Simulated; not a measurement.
**How well the gap of ZrSe2/ZrSe2 (1T multilayer) can be computed**

The study climbs from cheap functionals to G0W0 on ZrSe2/ZrSe2 (1T multilayer) and then asks what each convergence step is worth.

Main program and level: unnamed code; density functionals, hybrids, G0W0, plane waves, PAW.

Most raw output is cut from this account.

In doubt: masses and optical values from hybrid runs of this build are listed as unsure (step 8), which bears on the screening that GW takes from such a start.

### Step 1. Set-up

The cell holds 6 atoms: 2 Zr and 4 Se. Cell: a = 3.790 Å, b = 3.790 Å, c = 46.000 Å, α = 90.0°, β = 90.0°, γ = 120.0°. Regions: layer 1 (ZrSe2), 3 atoms (1 Zr and 2 Se); layer 2 (ZrSe2), 3 atoms (1 Zr and 2 Se). Vacuum lies along c.

The start is a generated structure, not a measured one. The Coulomb interaction is cut off across the vacuum.

### Step 2. Relaxing the structure

A relaxation at this level of theory: leftover forces would pass straight into the levels.

This step: DFT, LDA, plane waves, PAW; PAW set soft_1.

Input file input.yaml:

```yaml
crystal:
  lattice:
    - [3.79, 0.0, 0.0]
    - [-1.895, 3.2822362803, 0.0]
    - [0.0, 0.0, 46.0]
  atoms:
    - { symbol: Zr, position: [0.0, 0.0, 0.4319565218] }
    - { symbol: Se, position: [0.3333333333, 0.6666666667, 0.4663043478] }
    - { symbol: Se, position: [0.6666666667, 0.3333333333, 0.3976086956] }
    - { symbol: Zr, position: [0.0, 0.0, 0.5680434782] }
    - { symbol: Se, position: [0.3333333333, 0.6666666667, 0.6023913044] }
    - { symbol: Se, position: [0.6666666667, 0.3333333333, 0.5336956522] }
  periodic: [true, true, false]
kpoints:
  mp_grid: { grid: [6, 6, 1] }
hamiltonian:
  xc: lda
  pseudopotentials: { kind: paw, paw: { folder: soft_1 }, xc_functional: pbe }
scf:
  occupations: { method: fermi_dirac, width: 0.02 }
relax:
  f_tol: 0.01
  max_steps: 100
  cell: {}
```

Command:

```
$ dft run input.yaml --threads 4 --pin off --max-ram 17510MiB --backend cpu --events-out ev --progress --plain --runs-dir out
```

Elapsed: 20 s, on 4 threads of Arm Neoverse V2, shared host; peak memory 1.1 GiB; 76 s of CPU time.

The steps of the relaxation:

| step | energy less that of the first step (eV) | largest force component (eV/Å) | volume (Å³) |
| --- | --- | --- | --- |
| 1 | 0.0000 | 0.4961 | 572.23 |
| 2 | 0.0166 | 0.8776 | 547.40 |
| 3 | -0.1125 | 0.1269 | 548.83 |
| 4 | -0.1192 | 0.0114 | 549.39 |
| 5 | -0.1195 | 0.0227 | 549.14 |
| 6 | -0.1196 | 0.0009 | 549.10 |
| 7* | -0.1190 | 0.0008 | 549.10 |

Relaxation steps marked * repeat the geometry before them on a plane-wave basis chosen anew for their cell, so energy and pressure can jump there. Relaxation step 2 was tried and not accepted.

The run keeps the 12 symmetry operations that it works with, so distortions that break them were not tested.

```
cell as run  before  after  change
      a (Å)   3.790  3.713  -2.0 %
      b (Å)   3.790  3.713  -2.0 %
```

The atoms that moved most (Å, along periodic axes as changes of fractional coordinates times the final cell, across vacuum about the mean position):

```
atom     dx     dy      dz  length
 Se3  0.000  0.000   0.170   0.170
 Se5  0.000  0.000  -0.170   0.170
 Zr4  0.000  0.000  -0.155   0.155
 Zr1  0.000  0.000   0.155   0.155
 Se2  0.000  0.000   0.147   0.147
 Se6  0.000  0.000  -0.147   0.147
```

Final coordinates:

```xyz
6
Lattice="3.7126 0.0000 0.0000 -1.8563 3.2152 0.0000 0.0000 0.0000 46.0000" Properties=species:S:1:pos:R:3
Zr    0.0000    0.0000   20.0248
Se    0.0000    2.1435   21.5972
Se    1.8563    1.0717   18.4600
Zr    0.0000    0.0000   25.9752
Se    0.0000    2.1435   27.5400
Se    1.8563    1.0717   24.4028
```

### Step 3. LDA bands

Levels along a band path, at the cheap level, show where the edges lie and whether the meshes to come will hold them.

The cell differs from the one that the last finished run ended in (c 46.000 → 41.400 Å).

Input file input.yaml:

```yaml
crystal:
  lattice:
    - [3.7126241146, 0.0, 0.0]
    - [-1.8563120573, 3.2152267979, 0.0]
    - [0.0, 0.0, 41.4]
  atoms:
    - { symbol: Zr, position: [0.0, 0.0, 0.4281342289] }
    - { symbol: Se, position: [0.3333333333, 0.6666666667, 0.4661160946] }
    - { symbol: Se, position: [0.6666666667, 0.3333333333, 0.39033827] }
    - { symbol: Zr, position: [0.0, 0.0, 0.5718657711] }
    - { symbol: Se, position: [0.3333333333, 0.6666666667, 0.60966173] }
    - { symbol: Se, position: [0.6666666667, 0.3333333333, 0.5338839054] }
  periodic: [true, true, false]
kpoints:
  mp_grid: { grid: [6, 6, 1] }
  band_path:
    path:
      - [0, 0, 0]
      - [0.5, 0, 0]
      - [0.3333333333333, 0.3333333333333, 0]
      - [0, 0, 0]
    npoints: 10
hamiltonian:
  xc: lda
  pseudopotentials: { kind: paw, paw: { folder: soft_1 }, xc_functional: pbe }
scf:
  occupations: { method: fermi_dirac, width: 0.02 }
  n_extra_bands: 6
output:
  eigenvalues: true
  forces: true
  stress: true
  write_density: true
  write_potential: true
  elf: true
  volumetric_format: npy
```

Run time: 7.1 s. Hardware: 4 threads; peak memory 1 GiB.

Numbers from this step:

```yaml
filled_bands: 44
gap: 0.1689 eV
valence_top_at: Γ
conduction_bottom_at: M
least_direct_gap: 0.9544 eV
cell_height: 41.4 Å
thickness_between_outer_atoms: 9.080 Å
ionisation_potential_top_face: 5.638 eV
electron_affinity_top_face: 5.469 eV
```

The gap is indirect, with the least direct gap 0.79 eV higher.

The electronic bands at the labelled points (eV, zero at the top of the highest nominally filled band):

```csv
point,band 41,band 42,band 43,band 44,band 45,band 46,band 47,band 48
Γ,-0.15,-0.15,0.00,0.00,0.95,0.95,0.98,0.98
halfway,-1.20,-1.20,-1.01,-0.70,0.62,0.68,2.13,2.20
M,-2.06,-1.30,-1.29,-1.03,0.17,0.30,2.61,2.62
halfway,-2.44,-2.11,-1.86,-1.56,0.97,1.20,2.53,2.57
K,-2.41,-2.21,-2.21,-1.96,1.77,1.80,2.19,2.19
halfway,-1.94,-1.91,-1.05,-0.89,1.17,1.30,1.62,1.83
Γ,-0.15,-0.15,0.00,0.00,0.95,0.95,0.98,0.98
```

Electrostatic potential energy in the ca plane at fractional y = 0.000, with atoms of Zr within 0.2 Å of it. With pseudopotentials it is smooth inside the atoms' cores, unlike the true potential.

Ten even steps from '0' (-62 eV) to '9' (0 eV), each cell a mean:
```
99999999999999999999984000168999999998610004
99999999999999999999987312479999999999742137
99999999999999999999998766789999999999876678
99999999999999999999889888898899999988988889
99999999999999999998889999998899999988999999
99999999999999999998889999998899999988999999
99999999999999999999998888889999999999888888
99999999999999999999987544689999999999864457
99999999999999999999985100378999999998730015
99999999999999999999984000168999999998610004
```
Columns run along c (16.0 Å, from fractional 0.22 to 0.60 of the cell; values clipped at the 3rd and 97th percentile), rows up along a (3.7 Å). Atoms in or near the plane, at fractional coordinates: Zr at (0.43, 0.00), Zr at (0.57, 0.00).

Valence density in the ca plane at fractional y = 0.000, with atoms of Zr within 0.2 Å of it. It is the smooth field of the valence electrons, not physical close to the nuclei.

Values in e/Å³, 6 rows by 16 columns, each cell a mean:
```
0.0 0.0 0.0 0.0 0.0 0.0 0.0 0.1 2.2 2.4 0.1 0.0 0.0 0.1 2.4 2.2
0.0 0.0 0.0 0.0 0.0 0.0 0.1 0.2 0.4 0.5 0.2 0.1 0.1 0.2 0.5 0.4
0.0 0.0 0.0 0.0 0.0 0.0 0.1 0.4 0.2 0.2 0.4 0.1 0.1 0.4 0.2 0.2
0.0 0.0 0.0 0.0 0.0 0.0 0.1 0.3 0.2 0.2 0.3 0.1 0.1 0.3 0.2 0.2
0.0 0.0 0.0 0.0 0.0 0.0 0.1 0.2 0.8 0.9 0.2 0.1 0.1 0.2 0.9 0.8
0.0 0.0 0.0 0.0 0.0 0.0 0.0 0.1 2.7 2.8 0.1 0.0 0.0 0.1 2.8 2.7
```
Columns run along c (16.0 Å, from fractional 0.22 to 0.60 of the cell), rows up along a (3.7 Å). Atoms in or near the plane, at fractional coordinates: Zr at (0.43, 0.00), Zr at (0.57, 0.00).

### Step 4. LDA+SOC

The many-body steps leave out spin-orbit coupling, so its effect is taken from a two-component run, with twice the bands.

This step: DFT, LDA with spin-orbit coupling, plane waves, PAW; PAW set soft_1.

Edit input.yaml of step 3 so:

```diff
@@ -16,14 +16,13 @@
   band_path:
-    path:
-      - [0, 0, 0]
-      - [0.5, 0, 0]
-      - [0.3333333333333, 0.3333333333333, 0]
-      - [0, 0, 0]
-    npoints: 10
+    path: [[0.0, 0.0, 0.0], [0.5, 0.0, 0.0], [0.3333333333, 0.3333333333, 0.0]]
+    npoints: 1
 hamiltonian:
   xc: lda
-  pseudopotentials: { kind: paw, paw: { folder: soft_1 }, xc_functional: pbe }
+  pseudopotentials: { kind: paw_fr, paw: { folder: soft_1 }, xc_functional: pbe }
 scf:
   occupations: { method: fermi_dirac, width: 0.02 }
-  n_extra_bands: 6
+  n_extra_bands: 12
+magnetization:
+  noncollinear: true
+  spin_orbit: true
 output:
@@ -32,5 +31 @@
   stress: true
-  write_density: true
-  write_potential: true
-  elf: true
-  volumetric_format: npy
```

Wall time 33 s (4 threads); peak memory 2.9 GiB; 2.2 min of CPU time.

Numbers from this step:

```yaml
gap: 0.01563 eV
valence_top_at: Γ
conduction_bottom_at: M
least_direct_gap: 0.7985 eV
ionisation_potential_top_face: 5.479 eV
electron_affinity_top_face: 5.464 eV
```

The gap by band count is 0.02 eV. The coupling has all but closed it or inverted the bands, so the difference from LDA may be no measure of the shift.

### Step 5. HSE06

HSE06 mixes in a quarter of exact exchange at short range. Exchange couples all pairs of k points, which makes a full band path dear, so levels are read on the mesh and at chosen points.

This step: DFT, HSE06, plane waves, PAW; PAW set soft_1.

input.yaml, the sections that differ from step 4:

```yaml
hamiltonian:
  xc: hse06
  pseudopotentials: { kind: paw, paw: { folder: soft_1 } }
scf:
  occupations: { method: fixed }
  n_extra_bands: 6
output:
  eigenvalues: true
# crystal, kpoints: as in step 4
# magnetization: removed
```

It took 2.4 min on 4 threads; peak memory 8.7 GiB.

Numbers from this step:

```yaml
gap: 0.8830 eV
valence_top_at: Γ
conduction_bottom_at: M
least_direct_gap: 1.775 eV
ionisation_potential_top_face: 5.958 eV
electron_affinity_top_face: 5.075 eV
```

The gap stands +0.71 eV against LDA.

### Step 6. G0W0, 6×6×1 mesh, 242 empty bands, screening to 36 eV, PAW set soft_1 files

G0W0 replaces the xc potential by the self-energy, built once from these orbitals. Only a window of levels is corrected, while the sums run over the empty bands that the input names. This step takes PAW set soft_1 files.

This step: G0W0 on LDA, plane waves, PAW; PAW set soft_1.

Edit input.yaml of step 5 so:

```diff
@@ -15,12 +15,12 @@
   mp_grid: { grid: [6, 6, 1] }
-  band_path:
-    path: [[0.0, 0.0, 0.0], [0.5, 0.0, 0.0], [0.3333333333, 0.3333333333, 0.0]]
-    npoints: 1
 hamiltonian:
-  xc: hse06
-  pseudopotentials: { kind: paw, paw: { folder: soft_1 } }
+  xc: lda
+  pseudopotentials: { kind: paw, paw: { folder: soft_1 }, xc_functional: pbe }
 scf:
   occupations: { method: fixed }
-  n_extra_bands: 6
-output:
-  eigenvalues: true
+gw:
+  n_empty_bands: 242
+  ecut_chi: 36
+  qp_bands: [v2, c2]
+  qp_kpoints: band_edges
+  screening: { model: contour_deformation }
```

Wall time 92 s (4 threads); peak memory 2.1 GiB.

This step gave:

- bands summed: 286
- plane waves in the screening matrix: 227
- G0W0 gap on the mesh: 0.6804 eV
- k of the valence top: 0, 0, 0
- k of the conduction bottom: 0, -0.5, 0
- starting gap on the mesh: 0.1683 eV
- least direct G0W0 gap on the computed points: 1.612 eV

The gap on the mesh goes from 0.17 eV to 0.68 eV, a correction of +0.51 eV. Between the two edge states, bare exchange in place of the xc potential would open the gap by 6.01 eV, and correlation takes back 5.50 eV.

### Step 7. G0W0, 6×6×1 mesh, 588 empty bands, screening to 65 eV, PAW set soft_1 files

Bands and screening cutoff are moved together, since each hides the error of the other.

Edit input.yaml of step 6 so:

```diff
@@ -20,5 +20,6 @@
   occupations: { method: fixed }
+  convergence: { dr2_threshold: 1.0e-10 }
 gw:
-  n_empty_bands: 242
-  ecut_chi: 36
+  n_empty_bands: 588
+  ecut_chi: 65.0
   qp_bands: [v2, c2]
```

It took 7.5 min on 4 threads; peak memory 4.8 GiB; 29 min of CPU time.

This step gave:

```
bands summed                                 : 632
plane waves in the screening matrix          : 625
q-points in the mesh                         : 36
G0W0 gap on the mesh                         : 0.7689 eV
k of the valence top                         : 0, 0, 0
k of the conduction bottom                   : 0, -0.5, 0
starting gap on the mesh                     : 0.1683 eV
Z at the valence top                         : 0.7094
Z at the conduction bottom                   : 0.7016
least direct G0W0 gap on the computed points : 1.690 eV
```

Against the run with 6×6×1 mesh, 242 empty bands, screening to 36 eV, PAW set soft_1 files, the gap moves by +0.09 eV.

Limits: finite bands, cutoff and mesh; coarse mesh for a sheet; no spin-orbit coupling. v1 is the top filled band, c1 the lowest empty one. The levels before and after the correction (eV, zero at the valence-band top of each column):

|  | conduction bottom | valence top |
| --- | --- | --- |
| Kohn-Sham | 0.17 | 0.00 |
| G0W0 | 0.77 | 0.00 |

```csv
,level,occupation,energy (eV)
Kohn-Sham,Γ v2-v1,2,0.000
Kohn-Sham,Γ c1-c2,0,0.954
Kohn-Sham,(0 -0.5 0) v2,2,-1.285
Kohn-Sham,(0 -0.5 0) v1,2,-1.033
Kohn-Sham,(0 -0.5 0) c1,0,0.168
Kohn-Sham,(0 -0.5 0) c2,0,0.301
G0W0,Γ v2-v1,2,0.000
G0W0,Γ c1-c2,0,1.690
G0W0,(0 -0.5 0) v2,2,-1.385
G0W0,(0 -0.5 0) v1,2,-1.140
G0W0,(0 -0.5 0) c1,0,0.769
G0W0,(0 -0.5 0) c2,0,0.918
```

The parts of the quasiparticle energy at the two band edges (eV; QP = start + Σx + Σc − Vxc):

```
      run               edge  start      Σx     Σc     Vxc     Z     QP
286 bands        valence top  -5.64  -17.58   1.70  -16.19  0.72  -5.32
286 bands  conduction bottom  -5.47  -10.29  -3.80  -14.92  0.71  -4.64
632 bands        valence top  -5.64  -17.58   1.39  -16.19  0.71  -5.63
632 bands  conduction bottom  -5.47  -10.29  -4.02  -14.92  0.70  -4.86
```

### Step 8. G0W0@HSE06, 6×6×1 mesh, 273 empty bands, screening to 39 eV, PAW set soft_1 files

One-shot GW remembers its start. Another functional's orbitals and levels show by how much. Bands and cutoff are not those of the step before, so part of the change comes from them.

This step: G0W0 on HSE06, plane waves, PAW; PAW set soft_1.

Edit input.yaml of step 7 so:

```diff
@@ -16,10 +16,9 @@
 hamiltonian:
-  xc: lda
-  pseudopotentials: { kind: paw, paw: { folder: soft_1 }, xc_functional: pbe }
+  xc: hse06
+  pseudopotentials: { kind: paw, paw: { folder: soft_1 } }
 scf:
   occupations: { method: fixed }
-  convergence: { dr2_threshold: 1.0e-10 }
 gw:
-  n_empty_bands: 588
-  ecut_chi: 65.0
+  n_empty_bands: 273
+  ecut_chi: 39
   qp_bands: [v2, c2]
```

It took 12 min on 4 threads; peak memory 8.7 GiB.

This step gave:

```yaml
bands_summed: 317
plane_waves_in_the_screening_matrix: 241
g0w0_gap_on_the_mesh: 1.101 eV
k_of_the_valence_top: 0, 0, 0
k_of_the_conduction_bottom: 0, -0.5, 0
starting_gap_on_the_mesh: 0.8830 eV
least_direct_g0w0_gap_on_the_computed_points: 2.070 eV
```

Against the run with 6×6×1 mesh, 588 empty bands, screening to 65 eV, PAW set soft_1 files on LDA, the gap moves by +0.33 eV, while the start moved by +0.71 eV.

### Step 9. The ladder

Times are wall times on 4 threads of Arm Neoverse V2, shared host, good to a factor of about two. G0W0 rows are gaps on the mesh, lowered by the amount that the mesh misses the start's edges, a rough step that assumes the same correction there.

| level | gap (eV) | least direct gap (eV) | time |
| --- | --- | --- | --- |
| LDA | 0.17 | 0.95 | 7.1 s |
| LDA+SOC | 0.02 | 0.80 | 33 s |
| HSE06 | 0.88 | 1.77 | 2.4 min |
| G0W0@LDA (242 empty bands) | 0.68 | - | 92 s |
| G0W0@LDA (588 empty bands) | 0.77 | - | 7.5 min |
| G0W0@HSE06 (273 empty bands) | 1.10 | - | 12 min |

### Step 10. Adding up the best estimate

| term | eV | running total (eV) |
| --- | --- | --- |
| G0W0 on the mesh, top rung | 0.769 | 0.769 |
| to the limit, by a line in one over the bands through the two top rungs | +0.073 | 0.842 |
| spin-orbit change, from LDA | −0.153 | 0.689 |

### Step 11. Outcome

```json
{
 "LDA gap": "0.17 eV, indirect",
 "HSE06": "0.88 eV",
 "G0W0, top rung on the mesh": "0.77 eV",
 "best estimate, G0W0@LDA with spin-orbit change": "0.69 eV",
 "GW settings of the top rung": "6×6×1 mesh, 588 empty bands, screening to 65 eV, PAW set soft_1 files",
 "known limits": "one-shot GW, static lattice; one k mesh, untested; coarse mesh for a sheet"
}
```

The best estimate for G0W0@LDA is 0.69 eV, indirect by LDA+SOC, against 0.02 eV at the start (both with spin-orbit coupling). The limit rests on the two highest rungs, unchecked by another pair. Among the functionals HSE06 comes nearest: +0.04 eV from the estimate without its spin-orbit term (0.84 eV). All runs took 25 min, 86 % of it in G0W0. The mesh in the plane is coarse for a sheet; gap and any exciton binding can still move on denser ones.

[Paths, hosts, dates, memory and timing lines, banners, echoed tables and standing remarks are left out of the program output.]

[Logs are printed without paths, hosts, clocks, repeated set-up lines and the standing remarks that a program may print on its own settings, such as how far it seeks lower states.]

[Runs of the session that timed out or met a known fault of the program may be left out.]

[Cells called generated may have been cut or substituted from an entry of the Crystallography Open Database or the Materials Project.]

[Hosts, paths, dates, database ids (printed as entryN), source tags and the programs' standing remarks are cut or masked in the printed files.]
